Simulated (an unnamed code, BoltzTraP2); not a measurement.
# Carriers in CsCuCl2 (invented, alpha-NaFeO2 type)

Aim: where do the bands of CsCuCl2 (invented, alpha-NaFeO2 type) have their extrema, how heavy are electrons and holes, and what Seebeck coefficient follows?

Program: the unnamed code. Level of theory: DFT PBE, scalar-relativistic, plane waves, PAW. Results are calculated unless marked as measured.

## Step 1: Starting point

It takes space group R-3m (No. 166, trigonal). The conventional cell has a = 4.285 Å, b = 4.285 Å, c = 20.992 Å, α = 90.00°, β = 90.00°, γ = 120.00°. Nearest to Cs lie 6 Cl at 3.03 Å. Cu has 6 Cl at 3.03 Å nearest. Nearest to Cl lie 3 Cs at 3.03 Å and 3 Cu at 3.03 Å. Farther neighbours and most contacts between anions are not listed.

## Step 2: A first look on a coarse mesh

A cheap first run: it tells metal from semiconductor and sets the mesh and the occupations of what follows.

Input file input.yaml:

```yaml
crystal:
  lattice:
    - [2.142534, 1.236992, 6.997485]
    - [-2.142534, 1.236992, 6.997485]
    - [0.0, -2.473985, 6.997485]
  atoms:
    - { symbol: Cs, position: [1.0, 0.0, 0.0] }
    - { symbol: Cu, position: [0.5, 0.5, 0.5] }
    - { symbol: Cl, position: [0.25, 0.25, 0.25] }
    - { symbol: Cl, position: [0.75, 0.75, 0.75] }
kpoints:
  mp_grid: { grid: [6, 6, 6] }
hamiltonian:
  xc: pbe
scf:
  occupations: { method: gaussian, width: 0.1 }
output:
  forces: true
  stress: true
  eigenvalues: true
```

Command:

```
$ dft run input.yaml --threads 2 --pin off --max-ram 5120MiB --backend cpu --events-out ev --progress --plain --runs-dir out
```

Numbers of over 12 decimals in the logs are rounded to 6 here.

The log of the run:

```text
basis.fft_grid_basis auto: the FFT boxes are laid along the combinations [[1, 0, -1], [0, 1, -1], [0, 0, 1]] of the cell's own vectors, 4.285, 4.285 and 7.422 Å long. The dense box has 30×30×50 points. Along the cell's own vectors, as sized, it would have 50×50×50, 2.78 times as many. Of the 12 symmetry operations that the crystal satisfies within crystal.symmetry.tolerance (time reversal apart; of a slab, those that [...]
Engine: dft, x86_64-unknown-linux-gnu
Pseudopotentials: kind: paw
Pseudopotential: Cs, paw, valence charge 9, recommended cutoff 420 eV (normal), Cs.paw
Pseudopotential: Cu, paw, valence charge 19, recommended cutoff 420 eV (normal), Cu.paw
Pseudopotential: Cl, paw, valence charge 7, recommended cutoff 420 eV (normal), Cl.paw
Functional definition: PBE
  parameter kappa = 0.804
  parameter beta = 0.066725
  exchange = pbe_x(kappa = kappa, mu = beta*pi^2/3)
  correlation = pbe_c(beta = beta)
Crystal: 4 atoms, lattice volume = 111.273 Å³
Basis set: ecut = 420 eV, 2135 PW (Γ), FFT grids on a1−a3, a2−a3, a3, exchange–correlation on 60×60×100 points (8 copies of the dense FFT grid, shifted against one another)
Bands: 26, of which v1, the nominal top of the filled ones, is band 21 counted from 1 (20 counted from 0)
Symmetry: 12 space group operations
Space group: R-3m (ITA 166), of the structure as read, at distance tolerance 4.8e-5 Å
k-points: 32 of 216
Non-local potential: Cs, projectors of the file, l = 0: 3, l = 1: 2, l = 2: 2, l = 3: 2
Non-local potential: Cu, projectors of the file, l = 0: 3, l = 1: 2, l = 2: 3, l = 3: 1
Non-local potential: Cl, projectors of the file, l = 0: 2, l = 1: 2, l = 2: 2
PAW form: soft (Blöchl's): semilocal exchange-correlation on the pseudo side does not see the compensation charge
PAW one-centre angular grid: Cs, 194 points (default); XC on 64 Gauss nodes
PAW one-centre angular grid: Cu, 590 points (default); XC on 64 Gauss nodes
PAW one-centre angular grid: Cl, 110 points (default); XC on 64 Gauss nodes
Initial density: superposition of atomic densities (neutral atoms: chi_scale 0, normalization atom), corrected by the library's trained network
Initial wavefunctions: pseudopotential atomic-orbital guess
Functional: x = pbe(κ = 0.804, μ = 0.219515), c = pbe(β = 0.066725)
SCF iter   1: F=—  HF=-14457.390303 eV  |F-HF|=—  |Δ(HF+E_count)|=         —  Δρ=3.15e-3  dr2=1.31e-2  ethr=1.77e-3  ⟨swp⟩=6.8  Hψ=4055  notcnv=0
preconditioner: auto → Resta (q_TF=auto, 2.319 Å⁻¹)  ε∞=5.1  [insulator: Δε(μ)=1.314 eV  Ē_g=10.175 eV  σ=0.100 eV  W_gap=1.00  n_scr=28 (ndim 8)  ℏωp=20.5 eV  f_vac=0.055  D(μ)=0.00/eV (n_scr^D=0)  ε∞_Penn≈5.1]
SCF iter   2: F=—  HF=-14457.389000 eV  |F-HF|=—  |Δ(HF+E_count)|=   1.30e-3  Δρ=1.76e-3  dr2=2.00e-3  ethr=3.12e-5  ⟨swp⟩=2.0  Hψ=1442  notcnv=0
SCF iter   3: F=—  HF=-14457.388182 eV  |F-HF|=—  |Δ(HF+E_count)|=   8.17e-4  Δρ=9.69e-4  dr2=1.54e-3  ethr=4.75e-6  ⟨swp⟩=2.0  Hψ=1472  notcnv=0
automatic band count: iteration 3 solves 25 bands in place of 26: the levels show a gap, and the empty bands left out lie too high to hold charge; the band table lists the bands solved (type scf.n_extra_bands for more)
SCF iter   4: F=—  HF=-14457.387965 eV  |F-HF|=—  |Δ(HF+E_count)|=   2.18e-4  Δρ=3.52e-4  dr2=3.10e-4  ethr=3.67e-6  ⟨swp⟩=2.0  Hψ=960  notcnv=0
SCF iter   5: F=—  HF=-14457.387966 eV  |F-HF|=—  |Δ(HF+E_count)|=   9.97e-7  Δρ=9.94e-5  dr2=1.67e-5  ethr=7.39e-7  ⟨swp⟩=2.0  Hψ=1237  notcnv=0
SCF iter   6: F=—  HF=-14457.387984 eV  |F-HF|=—  |Δ(HF+E_count)|=   1.89e-5  Δρ=2.92e-5  dr2=8.98e-7  ethr=3.97e-8  ⟨swp⟩=2.0  Hψ=1213  notcnv=0
SCF iter   7: F=-14457.387986 eV  HF=-14457.387986 eV  |F-HF|=1.27e-7  |Δ(HF+E_count)|=   1.20e-6  Δρ=6.41e-6  dr2=7.82e-8  ethr=2.38e-10  ⟨swp⟩=4.9  Hψ=3879  notcnv=0
SCF 1 converged in 7 iterations: F = -14457.387986 eV  dr2 = 7.82e-8
  greatest PAW one-centre occupation: 1.000 electrons in one spin orbital (limit 2), on the Cu atom at site 1 (counted from 0), in its partial waves of l = 1
SCF converged after 7 iterations
Free energy (F): -14457.387986 eV
Harris-Foulkes:  -14457.387986 eV  (|F-HF|=1.27e-7)
Internal energy: -14457.387986 eV  (E = F + TS)
E sigma→0 (E₀):  -14457.387986 eV
Fermi energy:    5.554348 eV
--- Per-component energies (eV) ---
  E_band       = -590.706187
  E_kinetic    = 769.977171
  E_local      = -6936.932772  (includes V_loc(G=0)·N_el)
  E_nonlocal   = 506.302332
  E_hartree    = 3033.223794
  E_xc         = -475.466365
  E_vxc        = -482.322239  (∫ρ·V_xc dr)
  E_paw        = -8074.016015  (= ΣΔE_a)
  E_vpaw       = -514.170917  (= ΣTr[D̂ρ^β])
  E_aug_tail   = 0.000480  (compensation charges beyond the density's cutoff)
  E_ewald      = -3280.476612
  E_smearing   = -0.000000  (= −TS)
  E_closure    = 0.000000  (closes the sum)
  Σ components = -14457.387986   (vs F -14457.387986, Δ=0.00e0)
--- Forces (eV/Å), atoms counted from 1 ---
  atom   1  Cs     0.00000000     0.00000000    -0.00000000
  atom   2  Cu     0.00000000     0.00000000     0.00000000
  atom   3  Cl    -0.00000000     0.00000005    -2.29027062
  atom   4  Cl     0.00000000    -0.00000005     2.29027062
  max |Σ_I F_I| component: 4.44e-16 eV/Å
--- Stress (GPa, compression-positive) ---
        4.529284       0.000000      -0.000000
        0.000000       4.529284       0.000000
       -0.000000       0.000000       3.601485
  P = ⅓ Tr σ = 4.2200 GPa (42.200 kbar)
--- Band table (eV; the first three rows and the last of 32) ---
  k-point 0: bands = [... 17 lower, 4.6073, 4.6073, 4.7901, 4.7901, 6.1518, 10.0339, 10.8018, 11.2212]
  k-point 1: bands = [... 17 lower, 4.6386, 4.6388, 4.8160, 4.8602, 6.6170, 9.8045, 10.7215, 11.1501]
  k-point 2: bands = [... 17 lower, 4.6814, 4.6894, 4.8632, 4.8752, 7.0721, 9.4038, 10.6390, 11.3798]
  k-point 31: bands = [... 17 lower, 4.6119, 4.6119, 4.8740, 4.8740, 6.8641, 9.1282, 10.5805, 11.0733]
```

The job ended after 1.7 s (2 threads of Intel Xeon Platinum 8488C (Sapphire Rapids), shared host; peak memory 0.49 GiB; 3.2 s of CPU time).

Numbers from this step:

| Property | Result |
| --- | --- |
| free energy | -14457.3880 eV |
| pressure | 4.220 GPa |
| energy per atom | -3614.3470 eV |
| volume per atom | 27.82 Å³ |
| VBM k | 0, 0, -0.5 |
| CBM k | 0, 0, 0 |
| gap on the ground-state mesh | 1.209 eV |
| direct gap on the ground-state mesh | 1.362 eV |

Force by atom:

```
atom  x (eV/Å)  y (eV/Å)  z (eV/Å)  size
 Cs1      0.00      0.00      0.00  0.00
 Cu2      0.00      0.00      0.00  0.00
 Cl3      0.00      0.00     -2.29  2.29
 Cl4      0.00      0.00      2.29  2.29
```

The cell starts compressed (4.2 GPa), and the mesh shows a gap of 1.21 eV.

## Step 3: Rough relaxation

The start is far from rest, so a rough relaxation on the coarse mesh comes first.

input.yaml: that of step 2 with these lines changed.

```diff
@@ -20 +20,6 @@
   eigenvalues: true
+relax:
+  adjacent_minimum: "off"
+  f_tol: 0.05
+  max_steps: 80
+  cell: { stress_tol: 0.5 }
```

The log of the run:

```text
[...]
Crystal: 4 atoms, lattice volume = 111.273 Å³
Basis set: ecut = 420 eV, 2135 PW (Γ), FFT grids on a1−a3, a2−a3, a3, exchange–correlation on 60×60×100 points (8 copies of the dense FFT grid, shifted against one another)
Bands: 26, of which v1, the nominal top of the filled ones, is band 21 counted from 1 (20 counted from 0)
Symmetry: 12 space group operations
[...]
k-points: 32 of 216
[...]
SCF iter   1: F=—  HF=-14457.390303 eV  |F-HF|=—  |Δ(HF+E_count)|=         —  Δρ=3.15e-3  dr2=1.31e-2  ethr=1.77e-3  ⟨swp⟩=6.8  Hψ=4055  notcnv=0
[...]
SCF iter   7: F=-14457.387986 eV  HF=-14457.387986 eV  |F-HF|=1.27e-7  |Δ(HF+E_count)|=   1.20e-6  Δρ=6.42e-6  dr2=7.82e-8  ethr=2.38e-10  ⟨swp⟩=8.4  Hψ=4178  notcnv=0
SCF 1 converged in 7 iterations: F = -14457.387986 eV  dr2 = 7.82e-8
[...]
relax step   1: F+E_penalty+E_count = -14457.38798572 eV  Δ(F+E_penalty+E_count) = +0.000e0 eV  max|allowed force component| = 2.290e0 eV/Å  Δτ_max = 0.0000 Å  P = +4.220 GPa  Ω = 111.273 Å³  (7 SCF iters, dr2 threshold 1.00e-7 eV, accepted)
Crystal: 4 atoms, lattice volume = 114.942 Å³
Basis set: ecut = 420 eV, 2279 PW (Γ), FFT grids on a1−a3, a2−a3, a3, exchange–correlation on 60×60×100 points (8 copies of the dense FFT grid, shifted against one another)
[...]
iter 1 solved again at ethr=1.29e-4 eV; its pass at ethr=3.10e-3 eV (dr2=5.43e-2 eV) is discarded
[...]
SCF iter   7: F=-14458.158252 eV  HF=-14458.158252 eV  |F-HF|=8.83e-8  |Δ(HF+E_count)|=   9.53e-7  Δρ=1.39e-5  dr2=1.73e-7  ethr=9.52e-10  ⟨swp⟩=7.9  Hψ=3880  notcnv=0
SCF 2 converged in 7 iterations: F = -14458.158252 eV  dr2 = 1.73e-7
relax step   2: F+E_penalty+E_count = -14458.15825234 eV  Δ(F+E_penalty+E_count) = -7.703e-1 eV  max|allowed force component| = 1.393e0 eV/Å  Δτ_max = 0.1950 Å  P = +0.747 GPa  Ω = 114.942 Å³  energy of the carried Pulay correction = -4.504e-4 eV  (7 SCF iters, dr2 threshold 4.00e-7 eV, accepted)
Crystal: 4 atoms, lattice volume = 113.312 Å³
Basis set: ecut = 420 eV, 2213 PW (Γ), FFT grids on a1−a3, a2−a3, a3, exchange–correlation on 60×60×100 points (8 copies of the dense FFT grid, shifted against one another)
[...]
SCF iter   7: F=-14458.580866 eV  HF=-14458.580866 eV  |F-HF|=1.39e-8  |Δ(HF+E_count)|=   1.96e-6  Δρ=1.61e-5  dr2=2.57e-7  ethr=9.52e-10  ⟨swp⟩=8.1  Hψ=3859  notcnv=0
SCF 3 converged in 7 iterations: F = -14458.580866 eV  dr2 = 2.57e-7
relax step   3: F+E_penalty+E_count = -14458.58086579 eV  Δ(F+E_penalty+E_count) = -4.226e-1 eV  max|allowed force component| = 7.029e-1 eV/Å  Δτ_max = 0.1949 Å  P = -0.485 GPa  Ω = 113.312 Å³  energy of the carried Pulay correction = -2.521e-4 eV  (7 SCF iters, dr2 threshold 4.00e-7 eV, accepted)
[...]
relax step   4: F+E_penalty+E_count = -14458.73000242 eV  Δ(F+E_penalty+E_count) = -1.491e-1 eV  max|allowed force component| = 1.525e-1 eV/Å  Δτ_max = 0.1959 Å  P = +0.078 GPa  Ω = 107.741 Å³  energy of the carried Pulay correction = +4.478e-4 eV  (8 SCF iters, dr2 threshold 4.00e-7 eV, accepted)
[...]
relax step   5: F+E_penalty+E_count = -14458.73580137 eV  Δ(F+E_penalty+E_count) = -5.799e-3 eV  max|allowed force component| = 2.566e-3 eV/Å  Δτ_max = 0.0312 Å  P = -0.149 GPa  Ω = 108.585 Å³  energy of the carried Pulay correction = +3.394e-4 eV  (6 SCF iters, dr2 threshold 4.00e-7 eV, accepted)
Basis set: ecut = 420 eV, 2093 PW (Γ), FFT grids on a1−a3, a2−a3, a3, exchange–correlation on 60×60×108 points (8 copies of the dense FFT grid, shifted against one another)
[...]
SCF iter   6: F=-14458.735393 eV  HF=-14458.735393 eV  |F-HF|=1.62e-8  |Δ(HF+E_count)|=   1.14e-6  Δρ=7.46e-7  dr2=3.90e-10  ethr=9.52e-12  ⟨swp⟩=4.7  Hψ=3203  notcnv=0
SCF 6 converged in 6 iterations: F = -14458.735393 eV  dr2 = 3.90e-10
relax step   6: F+E_penalty+E_count = -14458.73539273 eV  Δ(F+E_penalty+E_count) = +4.086e-4 eV  max|allowed force component| = 2.522e-3 eV/Å  Δτ_max = 0.0000 Å  P = -0.148 GPa  Ω = 108.585 Å³  stress off target by 3.22e-1 GPa  SCF on the basis re-selected at this cell (its energy is not comparable with the rows above)  (6 SCF iters)
basis re-selected at this cell: Δ(F+E_penalty+E_count) = +4.086e-4 eV, ΔP = +0.001 GPa vs the last step (what re-selecting the basis moved, of the pressure what is left beyond the Pulay correction that the steps carried, after the strain that the cell walked since its last selection, with what the two solves' SCF thresholds leave and, on support functions, any second-order correction that the steps lacked; it is no measure of the basis error at this ecutwfc). The dense FFT grid was sized anew with the basis: this SCF ran on 30×30×54 points, the steps before it on 30×30×50, so part of this shift can come from that change (see relax.cell in the input reference). [rest of the remark cut]
SCF converged after 6 iterations
Free energy (F): -14458.735393 eV
[...]
Internal energy: -14458.735393 eV  (E = F + TS)
E sigma→0 (E₀):  -14458.735393 eV
Fermi energy:    6.894605 eV
[...]
--- Forces (eV/Å), atoms counted from 1 ---
  atom   1  Cs    -0.00000000     0.00000000     0.00000000
  atom   2  Cu    -0.00000000    -0.00000000    -0.00000000
  atom   3  Cl     0.00000000     0.00000000    -0.00252203
  atom   4  Cl     0.00000000    -0.00000000     0.00252203
  max |Σ_I F_I| component: 4.34e-19 eV/Å
--- Stress (GPa, compression-positive) ---
       -0.322404       0.000000       0.000000
        0.000000      -0.322404      -0.000000
        0.000000      -0.000000       0.200480
  P = ⅓ Tr σ = -0.1481 GPa (-1.481 kbar)
--- Band table (eV; the first three rows and the last of 32) ---
  k-point 0: bands = [... 17 lower, 5.5506, 5.6165, 6.2275, 6.2275, 7.5095, 9.3214, 10.2633, 11.0996, ... 1 higher]
  k-point 1: bands = [... 17 lower, 5.6167, 5.6640, 6.1360, 6.1961, 8.2643, 9.6145, 10.1105, 11.4166, ... 1 higher]
  k-point 2: bands = [... 17 lower, 5.6504, 5.6809, 6.0193, 6.1825, 9.0654, 9.1660, 10.9414, 11.7298, ... 1 higher]
  k-point 31: bands = [... 17 lower, 5.5555, 5.6182, 6.2707, 6.2707, 8.4860, 8.8179, 9.6829, 11.2140, ... 1 higher]
--- Relaxed structure (5 steps of the walk, 5 accepted, 1 SCFs on fresh bases) ---
  F+E_penalty+E_count = -14458.73539273 eV   max|allowed force component| = 2.522e-3 eV/Å   (the final SCF, on the basis selected at the relaxed cell)
  cell:  # Å, volume = 108.5850 Å³
    - [2.092454, 1.208079, 7.159247]
    - [-2.092454, 1.208079, 7.159247]
    - [0, -2.416158, 7.159247]
  atoms:
    - { symbol: Cs, position: [1.0, -5.551115123125783e-17, 5.551115123125783e-17] }
    - { symbol: Cu, position: [0.5, 0.5, 0.500000] }
    - { symbol: Cl, position: [0.223581, 0.223581, 0.223581] }
    - { symbol: Cl, position: [0.776419, 0.776419, 0.776419] }
```

It took 11 s on 2 threads; peak memory 0.52 GiB; 21 s of CPU time.

The steps of the relaxation:

```
step  energy less that of the first step (eV)  largest force component (eV/Å)  pressure (GPa)  volume (Å³)
   1                                   0.0000                          2.2903            4.22       111.27
   2                                  -0.7703                          1.3925            0.75       114.94
   3                                  -1.1929                          0.7029           -0.49       113.31
   4                                  -1.3420                          0.1525            0.08       107.74
   5                                  -1.3478                          0.0026           -0.15       108.59
  6*                                  -1.3474                          0.0025           -0.15       108.59
```

Relaxation steps marked * repeat the geometry before them on a plane-wave basis chosen anew for their cell, so energy and pressure can jump there.

The run keeps the 12 symmetry operations that it works with, so distortions that break them were not tested.

```
conventional cell, symmetrised  before   after  change
                         a (Å)   4.285   4.185  -2.3 %
                         b (Å)   4.285   4.185  -2.3 %
                         c (Å)  20.992  21.478  +2.3 %
              volume (Å³/atom)   27.82   27.15  -2.4 %
```

The atoms that moved most (Å, as changes of fractional coordinates times the final cell):

```
atom     dx     dy      dz  length
 Cl3  0.000  0.000  -0.567   0.567
 Cl4  0.000  0.000   0.567   0.567
```

The relaxed structure:

```xyz
4
Lattice="2.0925 1.2081 7.1592 -2.0925 1.2081 7.1592 0.0000 -2.4162 7.1592" Properties=species:S:1:pos:R:3 pbc="T T T"
Cs    2.0925    1.2081    7.1592
Cu    0.0000    0.0000   10.7389
Cl    0.0000    0.0000    4.8020
Cl    0.0000    0.0000   16.6757
```

Numbers from this step:

```yaml
free_energy: -14458.7354 eV
pressure: -0.1481 GPa
energy_per_atom: -3614.6838 eV
volume_per_atom: 27.15 Å³
vbm_k: -0.5, -0.5, -0.5
gap_on_the_ground_state_mesh: 1.239 eV
direct_gap_on_the_ground_state_mesh: 1.282 eV
```

The relaxation ends with a largest force component of 0.0025 eV/Å and a pressure of -0.15 GPa.

(Continued in part 2 of 4.)

[Launcher and loader lines and one remark on files are left out of these logs.]

[Logs are printed without paths, hosts, clocks, repeated set-up lines and the standing remarks that a program may print on its own settings, such as how far it seeks lower states.]

[Hosts, paths, dates, database ids (printed as entryN), source tags and the programs' standing remarks are cut or masked in the printed files.]
